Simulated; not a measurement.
# Phonon-limited resistivity of NbCr2 in the C11b ordering, part 4 of 5

How good a conductor is NbCr2 in the C11b ordering when only phonons scatter, and how much computing does the answer need?

DFT PBEsol, scalar-relativistic, plane waves, PAW.

So far, coupling constant λ: step 6 (resistivity: q 2×2×2, k 6×6×6, scattering 8×8×8) 0.295; step 7 (k-mesh 8×8×8, scattering mesh 12×12×12) 0.262. Also log mean phonon energy ħω_log (meV): step 6 20.6; step 7 23.9. The relaxed cell has a = 2.972, c = 9.056 Å (conventional setting).

The structure was built from a prototype and need not be the compound's stable phase.

### 9. Resistivity: mass of Nb set to 102.197 u

In the harmonic theory a mass change moves the frequencies and leaves λ of an element unchanged.

File input.yaml:

```yaml
crystal:
  lattice:
    - [2.9715233265, 0.0, 0.0]
    - [0.0, 2.9715233265, 0.0]
    - [1.4857616632, 1.4857616632, 4.5279450903]
  atoms:
    - { symbol: Nb, position: [0.0, 0.0, 0.0] }
    - { symbol: Cr, position: [0.6761239291, 0.6761239291, 0.6477521418] }
    - { symbol: Cr, position: [0.3238760709, 0.3238760709, 0.3522478582] }
kpoints:
  mp_grid: { grid: [6, 6, 6] }
hamiltonian:
  xc: pbesol
scf:
  occupations: { method: methfessel_paxton, width: 0.2 }
output:
  eigenvalues: true
phonons:
  method: dfpt
  qmesh: [2, 2, 2]
  temperatures: { t_max: 1000, t_step: 50 }
  qpath:
    path:
      - [[0.0, 0.0, 0.0], [0.5, 0.5, 0.5], [0.5, 0.5, 0.75], [0.5, 0.0, 0.5], [0.0, 0.0, 0.0], [0.0, 0.0, 0.5], [0.44616484, 0.0, 0.72308242]]
      - [[0.55383516, 0.0, 0.27691758], [0.0, 0.0, 0.0]]
      - [[0.5, 0.5, 0.5], [0.55383516, 0.44616484, 0.5]]
      - [[0.44616484, 0.44616484, 0.94616484], [0.0, 0.0, 0.5]]
    npoints: 10
  electrical_resistivity:
    mesh: [8, 8, 8]
    temperatures: [20.0, 50.0, 77.0, 100.0, 150.0, 200.0, 300.0, 400.0, 600.0, 800.0]
  electron_occupations: "off"
  masses: [{ species: Nb, mass: 102.197 }]
```

Launch:

```console
$ dft run input.yaml --threads 4 --pin off --max-ram 8192MiB --backend cpu --events-out ev --progress --plain --runs-dir out
```

Numbers of over 12 decimals in the logs are rounded to 6 here.

The log of the run:

```text
[...]
Crystal: 3 atoms, lattice volume = 39.982 Å³
Basis set: ecut = 420 eV, 747 PW (Γ), exchange–correlation on 72×72×72 points (8 copies of the dense FFT grid, shifted against one another)
Bands: 25, of which v1, the nominal top of the filled ones, is band 21 counted from 1 (20 counted from 0)
Symmetry: 16 space group operations
k-points: 30 of 216
[...]
SCF iter   1: F=—  HF=-11193.563571 eV  |F-HF|=—  |Δ(HF+E_count)|=         —  Δρ=9.28e-3  dr2=1.88e-2  ethr=1.77e-3  ⟨swp⟩=4.6  Hψ=5293  notcnv=0
[...]
SCF iter   9: F=-11193.558887 eV  HF=-11193.558887 eV  |F-HF|=3.64e-12  |Δ(HF+E_count)|=  2.55e-11  S|Δr|=    0.00e0  Δρ=1.41e-7  dr2=7.30e-12  ethr=1.00e-12  ⟨swp⟩=6.9  Hψ=3730  notcnv=0
SCF 1 converged in 9 iterations: F = -11193.558887 eV  dr2 = 7.30e-12
[...]
Bands: 29, of which v1, the nominal top of the filled ones, is band 21 counted from 1 (20 counted from 0)
SCF iter   1: F=—  HF=-11193.563571 eV  |F-HF|=—  |Δ(HF+E_count)|=         —  Δρ=9.28e-3  dr2=1.88e-2  ethr=1.77e-3  ⟨swp⟩=4.6  Hψ=2870  notcnv=0
[...]
SCF iter   9: F=-11193.558887 eV  HF=-11193.558887 eV  |F-HF|=7.28e-12  |Δ(HF+E_count)|=  2.55e-11  S|Δr|=    0.00e0  Δρ=1.41e-7  dr2=7.29e-12  ethr=1.00e-12  ⟨swp⟩=1.5  Hψ=1860  notcnv=0
SCF 2 converged in 9 iterations: F = -11193.558887 eV  dr2 = 7.29e-12
[...]
SCF converged after 9 iterations
[...]
Free energy (F): -11193.558887 eV
[...]
Internal energy: -11193.554958 eV  (E = F + TS)
E sigma→0 (E₀):  -11193.557905 eV
Entropy (-TS):   -0.003929 eV (-1.310 meV/atom)
Fermi energy:    19.152456 eV
[...]
--- Band table (eV; the first three rows and the last of 30) ---
  k-point 0: bands = [... 17 lower, 18.6407, 18.6726, 18.6726, 19.9060, 19.9060, 20.8397, 20.9173, 20.9303, ... 4 higher]
  k-point 1: bands = [... 17 lower, 18.6659, 18.6659, 18.7029, 19.5252, 19.5252, 20.6166, 20.7644, 20.9002, ... 4 higher]
  k-point 2: bands = [... 17 lower, 18.6742, 18.6742, 18.8512, 19.0522, 19.0522, 19.9944, 20.4578, 20.7952, ... 4 higher]
  k-point 29: bands = [... 17 lower, 17.4486, 17.6051, 19.2041, 20.2795, 20.4293, 20.6585, 20.6751, 20.7501, ... 4 higher]
[...]
ASR residual: 1.458e-5 → 0.000e0 eV/Å²; symmetrization residual: 6.352e-8 eV/Å²
  ASR residual per site (eV/Å²): 3.17e-6 1.46e-5 1.46e-5
  Γ frequencies (cm⁻¹): 0.00 0.00 0.00 212.09 212.09 229.01 229.01 284.19 315.95
--- Phonons (arbitrary-q DFPT): 4 irreducible q on the 2×2×2 mesh ---
[...]
interpolated dispersion: 94 rows × 9 modes
[...]
--- Electrical resistivity: potentials and phonons of a 2×2×2 supercell ---
[...]
at the Fermi level of each mesh (of a tensor a third of its trace):
[...]
8×8×8                     0.8425              6.1198    0.2955    0.2866          20.241
          4×4×4                     0.8756              4.5219    0.2933    0.2869          22.998
  resistivity on the deck's mesh, µΩ·cm:
[...]
20.00     9.8542e-3              no     8.9414e-3     8.9414e-3     1.1680e-2       3.8915e-2         1.4794e-2
     50.00     2.0273e-1              no     1.9629e-1     1.9629e-1     2.1560e-1       3.3028e-1         2.2977e-1
     77.00     7.3542e-1              no     7.2118e-1     7.2119e-1     7.6390e-1       9.5750e-1         7.9974e-1
    100.00      1.4125e0              no      1.3886e0      1.3886e0      1.4603e0        1.6772e0          1.5194e0
    150.00      3.1536e0              no      3.0991e0      3.0991e0      3.2627e0        3.4261e0          3.3652e0
    200.00      4.9247e0              no      4.8336e0      4.8336e0      5.1071e0        5.1933e0          5.2402e0
    300.00      8.3218e0              no      8.1561e0      8.1561e0      8.6532e0        8.6368e0          8.8348e0
    400.00      1.1623e1              no      1.1383e1      1.1383e1      1.2102e1        1.2026e1          1.2327e1
    600.00      1.8256e1              no      1.7857e1      1.7857e1      1.9053e1        1.8896e1          1.9346e1
    800.00      2.5146e1              no      2.4558e1      2.4558e1      2.6321e1        2.6115e1          2.6630e1
[...]
vibrations of 8 cells: unjudged by the run; compare a larger repeat
[...]
```

It took 66 s on 4 threads of Intel Xeon Platinum 8375C at 2.90GHz (Ice Lake), shared host; peak memory 0.81 GiB.

This step gave:

| Quantity | Value |
| --- | --- |
| zero point energy | 0.1228 eV/cell |
| highest frequency, solved or plainly interpolated | 331.5 cm⁻¹ |
| Debye temperature (second moment) | 423 K |
| resistivity at 300 K | 8.322 μΩ cm, mean of the axes |
| coupling constant λ | 0.2955 |
| density of states at the Fermi level | 0.8425 states/eV a spin and cell |
| log mean phonon energy ħω_log | 20.24 meV |
| transport coupling constant λ_tr | 0.2938, 0.2938, 0.2722 (xx, yy, zz) |
| Drude plasma energy | 6.244, 6.244, 5.863 eV (xx, yy, zz) |
| resistivity times mean free path | 7.818, 7.818, 8.466 × 10⁻¹⁶ Ω m² (xx, yy, zz) |
| second-moment phonon energy ħω₂ | 25.92 meV, from the broadened α²F curve |

The Eliashberg function α²F has structure finer than the step of the table below, so its rows give means over 2 meV, whole bins alone (the curve runs from 0.161 to 40.9 meV). Peaks (meV: height): α²F 31.0: 0.425, 32.0: 0.275, 34.5: 0.384; α²F tr 31.0: 0.410, 32.0: 0.264, 34.5: 0.380.

Eliashberg function α²F against phonon energy; means over each step:

```csv
phonon energy (meV),α²F,α²F tr
2,0.00278,0.00182
4,0.00775,0.00592
6,0.0108,0.0102
8,0.0131,0.0141
10,0.0179,0.0195
12,0.0289,0.0310
14,0.0393,0.0414
16,0.0564,0.0556
18,0.0711,0.0695
20,0.0704,0.0701
22,0.0731,0.0653
24,0.123,0.114
26,0.165,0.148
28,0.148,0.143
30,0.255,0.260
32,0.235,0.232
34,0.253,0.259
36,0.142,0.140
38,0.0579,0.0507
```

Resistivity, by row:

```csv
T (K),ρ_xx (μΩ cm),ρ_yy,ρ_zz,"ρ by Ziman's lowest order, mean","ρ by relaxation times, mean",within 2 % of the coarser mesh
20,0.008941,0.008941,0.01168,0.03891,0.01479,no
50,0.1963,0.1963,0.2156,0.3303,0.2298,no
77,0.7212,0.7212,0.7639,0.9575,0.7997,no
100,1.389,1.389,1.46,1.677,1.519,no
150,3.099,3.099,3.263,3.426,3.365,no
200,4.834,4.834,5.107,5.193,5.24,no
300,8.156,8.156,8.653,8.637,8.835,no
400,11.38,11.38,12.1,12.03,12.33,no
600,17.86,17.86,19.05,18.9,19.35,no
800,24.56,24.56,26.32,26.11,26.63,no
```

By its own test the run is not converged in the mesh. λ = 0.295 and 8.32 μΩ cm at 300 K, against 0.295 and 8.30 in the run with q 2×2×2, k 6×6×6, scattering 8×8×8 (+0.0 % and +0.2 %).

### 10. Electron–phonon run: 0.3 holes added a cell on a uniform background

Added charge moves the Fermi level through the bands.

input.yaml: that of step 9 with these lines changed.

```diff
@@ -9,2 +9,3 @@
     - { symbol: Cr, position: [0.3238760709, 0.3238760709, 0.3522478582] }
+total_charge: 0.3
 kpoints:
@@ -32,2 +33 @@
   electron_occupations: "off"
-  masses: [{ species: Nb, mass: 102.197 }]
```

The log of the run:

```text
[...]
Crystal: 3 atoms, lattice volume = 39.982 Å³
Basis set: ecut = 420 eV, 747 PW (Γ), exchange–correlation on 72×72×72 points (8 copies of the dense FFT grid, shifted against one another)
Bands: 25, of which v1, the nominal top of the filled ones, is band 20 counted from 1 (19 counted from 0)
Symmetry: 16 space group operations
k-points: 30 of 216
[...]
SCF iter   1: F=—  HF=-11199.540036 eV  |F-HF|=—  |Δ(HF+E_count)|=         —  Δρ=6.90e-2  dr2=2.74e0  ethr=1.77e-3  ⟨swp⟩=4.7  Hψ=5257  notcnv=0
[...]
SCF iter  10: F=-11199.287032 eV  HF=-11199.287032 eV  |F-HF|=0.00e0  |Δ(HF+E_count)|=  3.64e-11  S|Δr|=    0.00e0  Δρ=1.06e-7  dr2=2.07e-12  ethr=1.00e-12  ⟨swp⟩=8.9  Hψ=3571  notcnv=0
SCF 1 converged in 10 iterations: F = -11199.287032 eV  dr2 = 2.07e-12
[...]
Bands: 29, of which v1, the nominal top of the filled ones, is band 20 counted from 1 (19 counted from 0)
SCF iter   1: F=—  HF=-11199.540036 eV  |F-HF|=—  |Δ(HF+E_count)|=         —  Δρ=6.90e-2  dr2=2.74e0  ethr=1.77e-3  ⟨swp⟩=4.7  Hψ=2868  notcnv=0
[...]
SCF iter  10: F=-11199.287032 eV  HF=-11199.287032 eV  |F-HF|=3.64e-12  |Δ(HF+E_count)|=  2.91e-11  S|Δr|=    0.00e0  Δρ=1.06e-7  dr2=2.06e-12  ethr=1.00e-12  ⟨swp⟩=2.9  Hψ=1721  notcnv=0
SCF 2 converged in 10 iterations: F = -11199.287032 eV  dr2 = 2.06e-12
[...]
SCF converged after 10 iterations
[...]
Free energy (F): -11199.287032 eV
[...]
Internal energy: -11199.287772 eV  (E = F + TS)
E sigma→0 (E₀):  -11199.287217 eV
Entropy (-TS):   0.000740 eV (0.247 meV/atom)
Fermi energy:    19.032646 eV
[...]
--- Band table (eV; the first three rows and the last of 30) ---
  k-point 0: bands = [... 16 lower, 16.6176, 18.6234, 18.6565, 18.6565, 19.8823, 19.8823, 20.8120, 20.8791, ... 5 higher]
  k-point 1: bands = [... 16 lower, 17.0896, 18.6506, 18.6506, 18.6851, 19.5109, 19.5109, 20.5922, 20.7288, ... 5 higher]
  k-point 2: bands = [... 16 lower, 18.0752, 18.6605, 18.6605, 18.8320, 19.0429, 19.0429, 19.9782, 20.4268, ... 5 higher]
  k-point 29: bands = [... 16 lower, 17.3042, 17.4598, 17.6259, 19.2251, 20.3193, 20.3992, 20.6226, 20.6390, ... 5 higher]
[...]
ASR residual: 4.539e-5 → 0.000e0 eV/Å²; symmetrization residual: 9.279e-8 eV/Å²
  ASR residual per site (eV/Å²): 4.54e-5 3.77e-5 3.77e-5
  Γ frequencies (cm⁻¹): 0.00 0.00 0.00 214.07 214.07 233.25 233.25 288.41 312.34
--- Phonons (arbitrary-q DFPT): 4 irreducible q on the 2×2×2 mesh ---
[...]
interpolated dispersion: 94 rows × 9 modes
[...]
--- Electrical resistivity: potentials and phonons of a 2×2×2 supercell ---
[...]
at the Fermi level of each mesh (of a tensor a third of its trace):
[...]
8×8×8                     0.8796              6.0525    0.2977    0.2893          19.975
          4×4×4                     0.9501              4.6429    0.3064    0.3059          22.955
  resistivity on the deck's mesh, µΩ·cm:
[...]
20.00     9.5584e-3              no     8.4242e-3     8.4242e-3     1.1827e-2       3.7115e-2         1.4378e-2
     50.00     2.0286e-1              no     1.9109e-1     1.9109e-1     2.2640e-1       3.3339e-1         2.3563e-1
     77.00     7.5860e-1              no     7.2995e-1     7.2995e-1     8.1590e-1       9.9056e-1         8.3745e-1
    100.00      1.4711e0              no      1.4227e0      1.4227e0      1.5679e0        1.7504e0          1.6003e0
    150.00      3.2952e0              no      3.1922e0      3.1922e0      3.5012e0        3.5985e0          3.5433e0
    200.00      5.1368e0              no      4.9745e0      4.9745e0      5.4613e0        5.4601e0          5.5009e0
    300.00      8.6549e0              no      8.3763e0      8.3763e0      9.2121e0        9.0683e0          9.2383e0
    400.00      1.2051e1              no      1.1658e1      1.1658e1      1.2836e1        1.2597e1          1.2845e1
    600.00      1.8788e1              no      1.8161e1      1.8161e1      2.0042e1        1.9676e1          1.9994e1
    800.00      2.5661e1              no      2.4784e1      2.4784e1      2.7414e1        2.7004e1          2.7277e1
[...]
vibrations of 8 cells: unjudged by the run; compare a larger repeat
[...]
```

The job ended after 64 s (4 threads; peak memory 0.8 GiB).

Numbers from this step:

| Item | Value |
| --- | --- |
| zero point energy | 0.1242 eV/cell |
| highest frequency, solved or plainly interpolated | 328.8 cm⁻¹ |
| Debye temperature (second moment) | 427 K |
| resistivity at 300 K | 8.655 μΩ cm, mean of the axes |
| coupling constant λ | 0.2977 |
| density of states at the Fermi level | 0.8796 states/eV a spin and cell |
| log mean phonon energy ħω_log | 19.98 meV |
| transport coupling constant λ_tr | 0.295, 0.295, 0.2778 (xx, yy, zz) |
| Drude plasma energy | 6.189, 6.189, 5.77 eV (xx, yy, zz) |
| resistivity times mean free path | 7.802, 7.802, 8.448 × 10⁻¹⁶ Ω m² (xx, yy, zz) |
| second-moment phonon energy ħω₂ | 25.83 meV, from the broadened α²F curve |

Phonon-limited, linearised Boltzmann equation on a 8x8x8 mesh. The resistivity by temperature; values in μΩ cm:

```csv
temperature (K),along x,along z
20,0.00842,0.0118
50,0.191,0.226
77,0.730,0.816
100,1.42,1.57
150,3.19,3.50
200,4.97,5.46
300,8.38,9.21
400,11.7,12.8
600,18.2,20.0
800,24.8,27.4
```

By its own test the run is not converged in the mesh. λ = 0.298 and 8.65 μΩ cm at 300 K, against 0.295 and 8.30 in the run with q 2×2×2, k 6×6×6, scattering 8×8×8 (+0.7 % and +4.2 %). The run's own test puts 104 % between its two finest meshes on the component of the resistivity at 300 K that moves most, more than that change; on the next coarser mesh the mean ρ changes by +0.5 % between the two runs, against +4.2 % on the finest.

(Continued in part 5 of 5.)

[Logs are printed without paths, hosts, clocks, repeated set-up lines and the standing remarks that a program may print on its own settings, such as how far it seeks lower states.]

[Hosts, paths, dates, database ids (printed as entryN), source tags and the programs' standing remarks are cut or masked in the printed files.]
